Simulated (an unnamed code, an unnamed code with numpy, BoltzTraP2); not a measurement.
# CdF2 (invented, CdI2 type): band edges, effective masses and transport, part 3 of 4

Wanted: the gap, valleys, effective masses and constant-relaxation-time transport of CdF2 (invented, CdI2 type).

unnamed code; DFT PBE+D3(BJ)-ATM, scalar-relativistic, plane waves, PAW.

So far, gap on the ground-state mesh (eV): step 2 (a first look on a coarse mesh) 3.22; step 3 (rough relaxation) 3.17; step 4 (relaxing the structure) 3.14; step 5 (tighter thresholds) 3.13; step 6 (bands over the whole zone) 3.13. The relaxed cell has a = 3.541, c = 4.253 Å (conventional setting).

## Step 7: Curvature at the band edges

Central differences along 13 directions give the curvature at each extremum. Two step lengths are used, which the caption names.

input.yaml

```yaml
crystal:
  lattice:
    - [3.5408880583, 0.0, 0.0]
    - [-1.7704440291, 3.0664990104, 0.0]
    - [0.0, 0.0, 4.2526356492]
  atoms:
    - { symbol: Cd, position: [0.0, 0.0, 0.0] }
    - { symbol: F, position: [0.3333333333, 0.6666666667, 0.2334302522] }
    - { symbol: F, position: [0.6666666667, 0.3333333333, 0.7665697478] }
kpoints:
  mp_grid: { grid: [9, 9, 6] }
hamiltonian:
  xc: pbe
  dispersion: d3bjatm
scf:
  occupations: { method: gaussian, width: 0.01 }
  n_extra_bands: 9
output:
  eigenvalues: true
  eigenstates:
    kpoints:
      - [0.0, 0.0, 0.0]
      - [0.004508399, -0.002254199, 0.0]
      - [0.0, 0.003904388, 0.0]
      - [0.0, 0.0, 0.005414624]
      - [0.003187919, 0.001166859, 0.0]
      - [0.003187919, -0.004354779, 0.0]
      - [0.003187919, -0.00159396, 0.003828717]
      - [0.003187919, -0.00159396, -0.003828717]
      [... 151 more points cut here ...]
checkpoint:
  read: start.run
  write: ck
  compress: false
  write_wavefunctions: false
  write_every: 100000
```

Run with:

```sh
$ dft run input.yaml --threads 2 --pin off --max-ram 5120MiB --backend cpu --events-out ev --progress --plain --runs-dir out
```

Numbers of over 12 decimals in the logs are rounded to 6 here.

Output:

```text
[...]
Crystal: 3 atoms, lattice volume = 46.176 Å³
Basis set: ecut = 420 eV, 909 PW (Γ)
Bands: 26, of which v1, the nominal top of the filled ones, is band 17 counted from 1 (16 counted from 0)
Symmetry: 12 space group operations
[...]
k-points: 62 of 486
[...]
SCF iter   2: F=-9872.328786 eV  HF=-9872.328786 eV  |F-HF|=6.91e-10  |Δ(HF+E_count)|=   1.04e-8  Δρ=5.32e-7  dr2=7.96e-11  ethr=1.07e-12  ⟨swp⟩=4.2  Hψ=5119  notcnv=0
SCF 1 converged in 2 iterations: F = -9872.328786 eV  dr2 = 7.96e-11
[...]
SCF converged after 2 iterations
Free energy (F): -9872.328786 eV
[...]
Internal energy: -9872.328786 eV  (E = F + TS)
E sigma→0 (E₀):  -9872.328786 eV
Fermi energy:    5.664816 eV
[...]
--- Band table (eV; the first three rows and the last of 62) ---
  k-point 0: bands = [... 13 lower, 2.8923, 3.6335, 3.9528, 3.9528, 7.2317, 13.7102, 18.4579, 18.8696, ... 5 higher]
  k-point 1: bands = [... 13 lower, 2.8599, 3.4005, 3.9886, 3.9886, 7.6163, 13.0980, 18.9362, 18.9362, ... 5 higher]
  k-point 2: bands = [... 13 lower, 2.7995, 2.9655, 4.0550, 4.0550, 8.4820, 11.8980, 19.0873, 19.0873, ... 5 higher]
  k-point 61: bands = [... 13 lower, 2.0534, 2.2868, 3.9832, 3.9832, 12.1498, 13.8482, 15.8660, 15.8660, ... 5 higher]
```

Run time: 4.3 s. Hardware: 2 threads of Arm Neoverse V2, shared host; peak memory 0.33 GiB.

This step gave:

```yaml
gap: 3.127 eV
least_direct_gap_at_the_extrema: 3.279 eV
```

Principal masses from central differences at 0.008 and 0.03 1/Å; none where several bands meet, where no mass tensor could be fitted or where the gap at the point is too small for a parabola. Band extrema:

| band | point | k1 | k2 | k3 | valleys in the zone | degeneracy | E - E_VBM (eV) | direct gap there (eV) | m1 (m_e) | m2 (m_e) | m3 (m_e) | DOS mass of one valley (m_e) | conductivity mass (m_e) | non-parabolicity (1/eV) |
| --- | --- | --- | --- | --- | --- | --- | --- | --- | --- | --- | --- | --- | --- | --- |
| conduction | Γ | 0 | 0 | 0 | 1 | 1 | 3.127 | 3.279 | 0.44 | 0.44 | 0.549 | 0.474 | 0.472 | - |
| valence | M | 0 | -0.5 | 0 | 3 | 1 | 0 | 7.132 | 0.878 | 3.42 | 9.46 | 3.05 | 1.95 | - |
| valence | A | 0 | 0 | -0.5 | 1 | 2 | -0.0191 | 5.018 | - | - | - | - | - | - |

Cartesian directions of the cell. Directional masses, by row:

```csv
band,point,branch from the edge,offset from the edge (eV),m along 100 (m_e),m along 010 (m_e),m along 001 (m_e),m along 110 (m_e),m along 101 (m_e),m along 011 (m_e),m along 111 (m_e)
conduction,Γ,1,0,0.44,0.44,0.549,0.44,0.489,0.489,0.472
valence,M,1,0,0.871,5.41,4.56,1.54,1.47,8.94,2.22
valence,A,1,0,3.75,3.58,6.94,3.77,6.28,16.6,3.4
valence,A,2,0,0.968,0.957,6.94,0.967,1.58,1.36,1.53
```

The band alignment (eV, zero at the valence-band maximum):

|  | energy (eV) |
| --- | --- |
| conduction Γ | 3.13 |
| valence M | 0.00 |
| valence A | -0.02 |
| valence A | -0.02 |

The refined gap is 3.127 eV, 7 meV under the value on the ground-state mesh, which misses an extremum.

## Step 8: Transport from the interpolated bands

Boltzmann transport with one relaxation time: doping only moves the chemical potential, and τ drops out of the Seebeck and Hall coefficients.

This step: DFT PBE+D3(BJ)-ATM, scalar-relativistic, plane waves, PAW (unnamed code with numpy post-processing).

Numbers from this step:

```yaml
hole_density_of_states_mass_at_300_k: 13.5 m_e, all valleys
electron_density_of_states_mass_at_300_k: 0.479 m_e, all valleys; rough where light
gap_used: 3.127 eV
```

Rigid bands, constant relaxation time; rows that the mesh does not resolve are left out; y agrees with x. Transport, by row, the first 40 of 48 rows:

```csv
T (K),"doping (cm^-3, + holes)",mu - E_VBM (eV),S x (uV/K),S z (uV/K),sigma/tau x (1/(Ω m s)),sigma/tau z (1/(Ω m s)),kappa_e/tau x (W/(m K s)),kappa_e/tau z (W/(m K s)),S² sigma/tau x (W/(m K² s)),S² sigma/tau z (W/(m K² s)),"R_H, B along z (cm³/C)",Lorenz number (1e-8 V²/K²),conductivity mass (m_e),minority/majority carriers,mean S with tau ~ 1/DOS (uV/K)
300,-1.00e21,3.805,-16.2,-15.2,5.16e19,3.87e19,3.76e14,2.82e14,1.36e10,8.95e9,-0.00624,2.43,0.596,1.50e-64,-7.1
300,-3.00e20,3.449,-33.6,-32.7,1.72e19,1.34e19,1.24e14,9.57e13,1.94e10,1.43e10,-0.0208,2.39,0.531,4.70e-58,-18.4
300,-1.00e20,3.283,-66.3,-65.5,6.04e18,4.75e18,4.11e13,3.23e13,2.65e10,2.04e10,-0.0623,2.27,0.502,8.60e-55,-41.6
300,-3.00e19,3.191,-129.7,-129.1,1.85e18,1.47e18,1.15e13,9.11e12,3.12e10,2.45e10,-0.208,2.07,0.49,1.00e-52,-94.4
300,-1.00e19,3.142,-208.5,-207.8,6.23e17,4.96e17,3.63e12,2.88e12,2.71e10,2.14e10,-0.624,1.94,0.485,2.00e-51,-164.7
300,-3.00e18,3.103,-306,-305.3,1.88e17,1.50e17,1.06e12,8.39e11,1.76e10,1.39e10,-2.08,1.88,0.483,3.00e-50,-257.9
300,-1.00e18,3.073,-398.9,-398.2,6.26e16,4.99e16,3.50e11,2.77e11,9.95e9,7.91e9,-6.25,1.86,0.483,3.00e-49,-349.3
300,-1.00e17,3.012,-596.4,-595.7,6.26e15,4.99e15,3.48e10,2.76e10,2.23e9,1.77e9,-62.5,1.85,0.483,3.10e-47,-546.2
300,1.00e17,0.2437,1044,1075,1.04e15,4.27e14,4.78e9,2.27e9,1.13e9,4.93e8,35.3,1.58,3.38,3.10e-47,945.8
300,1.00e18,0.1841,845.7,876.4,1.04e16,4.27e15,4.78e10,2.27e10,7.42e9,3.28e9,3.53,1.58,3.38,3.10e-49,747.4
300,3.00e18,0.1557,751,781.7,3.11e16,1.28e16,1.43e11,6.81e10,1.75e10,7.82e9,1.18,1.58,3.38,3.40e-50,652.8
300,1.00e19,0.1246,647.4,678,1.04e17,4.26e16,4.78e11,2.27e11,4.34e10,1.96e10,0.353,1.58,3.38,3.10e-51,549.2
300,3.00e19,0.0961,552.9,583.6,3.10e17,1.28e17,1.43e12,6.79e11,9.49e10,4.36e10,0.118,1.58,3.39,3.40e-52,454.9
300,1.00e20,0.0647,449.9,480.6,1.03e18,4.25e17,4.73e12,2.25e12,2.09e11,9.83e10,0.0353,1.57,3.4,3.00e-53,352.5
300,3.00e20,0.0355,357.3,388,3.05e18,1.27e18,1.39e13,6.62e12,3.89e11,1.91e11,0.0118,1.56,3.44,3.30e-54,261.7
300,1.00e21,0.0018,259.8,290.2,9.74e18,4.17e18,4.38e13,2.08e13,6.57e11,3.51e11,0.00358,1.53,3.57,2.70e-55,170.4
600,-1.00e21,3.802,-31.8,-30.3,5.14e19,3.85e19,7.39e14,5.52e14,5.19e10,3.54e10,-0.00625,2.39,0.598,6.00e-32,-14.2
600,-3.00e20,3.442,-65.5,-64.2,1.71e19,1.32e19,2.33e14,1.80e14,7.35e10,5.45e10,-0.0208,2.27,0.535,2.10e-28,-38.9
600,-1.00e20,3.27,-120.9,-119.7,5.96e18,4.68e18,7.46e13,5.81e13,8.72e10,6.70e10,-0.0624,2.08,0.509,1.80e-26,-83.7
600,-3.00e19,3.16,-205.5,-204.3,1.82e18,1.44e18,2.12e13,1.66e13,7.70e10,6.00e10,-0.208,1.93,0.499,4.90e-25,-160.7
600,-1.00e19,3.089,-293.8,-292.6,6.11e17,4.83e17,6.90e12,5.40e12,5.28e10,4.14e10,-0.625,1.88,0.496,5.80e-24,-245.7
600,-3.00e18,3.021,-395.2,-394.1,1.84e17,1.45e17,2.05e12,1.60e12,2.87e10,2.26e10,-2.08,1.85,0.495,7.10e-23,-345.7
600,-1.00e18,2.963,-489.2,-488.1,6.13e16,4.85e16,6.81e11,5.33e11,1.47e10,1.16e10,-6.25,1.85,0.494,6.60e-22,-439.2
600,-1.00e17,2.843,-687.4,-686.2,6.13e15,4.85e15,6.80e10,5.33e10,2.90e9,2.28e9,-62.5,1.84,0.494,6.70e-20,-637.1
600,1.00e17,0.5606,1120,1145,6.78e14,3.48e14,4.24e9,2.49e9,8.51e8,4.56e8,42.7,1.07,4.96,6.70e-20,-
600,1.00e18,0.4415,921.8,946.3,6.78e15,3.48e15,4.24e10,2.49e10,5.76e9,3.12e9,4.27,1.07,4.96,6.70e-22,885.4
600,3.00e18,0.3847,827.1,851.6,2.03e16,1.04e16,1.27e11,7.48e10,1.39e10,7.58e9,1.42,1.07,4.96,7.50e-23,790.8
600,1.00e19,0.3225,723.4,747.9,6.78e16,3.48e16,4.24e11,2.49e11,3.55e10,1.95e10,0.427,1.07,4.96,6.70e-24,687.1
600,3.00e19,0.2656,628.7,653.2,2.03e17,1.04e17,1.27e12,7.48e11,8.03e10,4.46e10,0.142,1.07,4.96,7.40e-25,592.5
600,1.00e20,0.2032,525,549.5,6.76e17,3.48e17,4.24e12,2.49e12,1.86e11,1.05e11,0.0428,1.07,4.97,6.70e-26,489.2
600,3.00e20,0.1459,430.5,454.9,2.02e18,1.04e18,1.27e13,7.47e12,3.74e11,2.16e11,0.0143,1.08,4.99,7.30e-27,395.8
600,1.00e21,0.0819,327.4,351.4,6.61e18,3.45e18,4.19e13,2.48e13,7.09e11,4.26e11,0.0043,1.09,5.07,6.40e-28,296.4
900,-1.00e21,3.795,-47.4,-45.3,5.12e19,3.82e19,1.08e15,8.00e14,1.15e11,7.84e10,-0.00625,2.34,0.602,5.40e-21,-22.2
900,-3.00e20,3.43,-94.8,-92.9,1.69e19,1.30e19,3.29e14,2.52e14,1.52e11,1.13e11,-0.0208,2.16,0.541,2.00e-18,-59.7
900,-1.00e20,3.245,-162.8,-161,5.86e18,4.58e18,1.05e14,8.11e13,1.55e11,1.19e11,-0.0625,1.99,0.518,6.50e-17,-119.1
900,-3.00e19,3.113,-255,-253.3,1.79e18,1.40e18,3.05e13,2.36e13,1.16e11,9.00e10,-0.208,1.89,0.509,1.20e-15,-206.4
900,-1.00e19,3.016,-346.1,-344.4,5.99e17,4.70e17,1.00e13,7.77e12,7.17e10,5.58e10,-0.625,1.85,0.507,1.30e-14,-295.6
900,-3.00e18,2.918,-448.5,-446.9,1.80e17,1.41e17,3.00e12,2.32e12,3.62e10,2.82e10,-2.08,1.84,0.506,1.50e-13,-397.4
900,-1.00e18,2.832,-542.8,-541.2,6.00e16,4.72e16,9.97e11,7.72e11,1.77e10,1.38e10,-6.25,1.84,0.506,1.30e-12,-491.4
900,-1.00e17,2.653,-741.1,-739.4,6.00e15,4.72e15,9.96e10,7.72e10,3.30e9,2.58e9,-62.5,1.84,0.506,1.40e-10,-689.6
```

Mean of the diagonal. The Seebeck coefficient by p-type doping:

```csv
p-type doping (cm^-3),300 K (μV/K),600 K (μV/K),900 K (μV/K)
1.0e17,1054,1128,1160
1.0e18,856,930,961
3.0e18,761,835,866
1.0e19,658,732,763
3.0e19,563,637,668
1.0e20,460,533,564
3.0e20,368,439,470
1.0e21,270,335,366
```

The density of states has structure finer than the step of the table below, so its rows give means over 0.2 eV, whole bins alone (the curve runs from -1.5 to 4.62 eV). Peaks (eV: height): -1.34: 5.65, -0.38: 6.14, -0.10: 12.5.

The density of states by energy, zero at the valence-band maximum; means over each step:

| energy (eV) | density of states (states/eV/cell) |
| --- | --- |
| -1.4 | 4.51 |
| -1.2 | 3.93 |
| -1.0 | 3.32 |
| -0.8 | 2.04 |
| -0.6 | 3.51 |
| -0.4 | 5.34 |
| -0.2 | 8.44 |
| 0.0 | 2.93 |
| 0.2 | 0 |
| 0.4 | 0 |
| 0.6 | 0 |
| 0.8 | 0 |
| 1.0 | 0 |
| 1.2 | 0 |
| 1.4 | 0 |
| 1.6 | 0 |
| 1.8 | 0 |
| 2.0 | 0 |
| 2.2 | 0 |
| 2.4 | 0 |
| 2.6 | 0 |
| 2.8 | 0 |
| 3.0 | 0 |
| 3.2 | 0.0263 |
| 3.4 | 0.0607 |
| 3.6 | 0.0863 |
| 3.8 | 0.113 |
| 4.0 | 0.142 |
| 4.2 | 0.168 |
| 4.4 | 0.200 |

Settings: bands on 18×18×12 points, 2235 star functions (5 a point), sums on 96×96×70; no shift of the gap.

The thermal density-of-states mass of electrons, 0.48 mₑ, agrees with 0.47 mₑ from the curvature and the valley count.

## Step 9: The same bands in BoltzTraP2

A public code on the same bands checks the own sums.

This step: DFT PBE+D3(BJ)-ATM, scalar-relativistic, plane waves, PAW; rigid bands, constant relaxation time (BoltzTraP2 26.3.1).

Run with:

```sh
$ btp2 -vv -n 2 interpolate -m 10 -e -0.2 -E 0.2 boltztrap.boltztrap
$ btp2 -vv -n 2 integrate interpolation.bt2 300:801:250
```

Output:

```text
[... loader messages cut ...]
INFO    │ successfully loaded a VASP calculation
INFO    │ Fermi energy: 0.208311
INFO    │ Number of independent second-order linear response tensors: 2
INFO    │ Nvalence (before BANDANA) = 34.0
INFO    │ BANDANA output
INFO    │ 11 0.030937 0.091763 True
INFO    │ 12 0.055277 0.106291 True
INFO    │ 13 0.072733 0.109889 True
INFO    │ 14 0.084037 0.133527 True
INFO    │ 15 0.121765 0.150159 True
INFO    │ 16 0.128427 0.150860 True
INFO    │ 17 0.265759 0.446497 True
INFO    │ Nvalence (after BANDANA chops off low and high lying bands) = 12.0
INFO    │ there are 394 irreducible k points in the input
INFO    │ 3940 irreducible k points have been requested
INFO    │ 12 unique rotations
INFO    │ 47280 total k points in the sphere
INFO    │ 4148 irreducible k points have been generated
INFO    │ the interpolation took 0.815 s
INFO    │ about to save the results to <dir>
INFO    │ saving the results took 0.136 s
INFO    │ successfully loaded a BT2 calculation
INFO    │ Fermi energy: 0.208311
INFO    │ sucessfully loaded interpolation.bt2
INFO    │ rebuilding the bands took 0.812 s
INFO    │ computing the DOS took 0.367 s
INFO    │ smoothing the DOS took 0.000597 s
INFO    │ Temperatures: [300. 550. 800.]
INFO    │ Fermi level from DFT: 0.208311
INFO    │ Refined Fermi level: 0.208282
INFO    │ Intrinsic chemical potential for each T: [0.2082821 0.2082821 0.2082821]
INFO    │ Chemical potentials: [0.05448703 0.05496171 0.05543638 0.05591106 0.05638574 0.05686041
INFO    │  ...
INFO    │ computing the FD moments took 0.222 s
INFO    │ trace output file: interpolation.trace
INFO    │ conductivity/seebeck output file: interpolation.condtens
INFO    │ Hall coefficient output file: interpolation.halltens
INFO    │ JSON output file: interpolation.btj
```

Elapsed: 5.7 s, on 2 threads; peak memory 0.45 GiB.

(Continued in part 4 of 4.)

[Launcher and loader lines and one remark on files are left out of these logs.]

[Logs are printed without paths, hosts, clocks, repeated set-up lines and the standing remarks that a program may print on its own settings, such as how far it seeks lower states.]

[Hosts, paths, dates, database ids (printed as entryN), source tags and the programs' standing remarks are cut or masked in the printed files.]
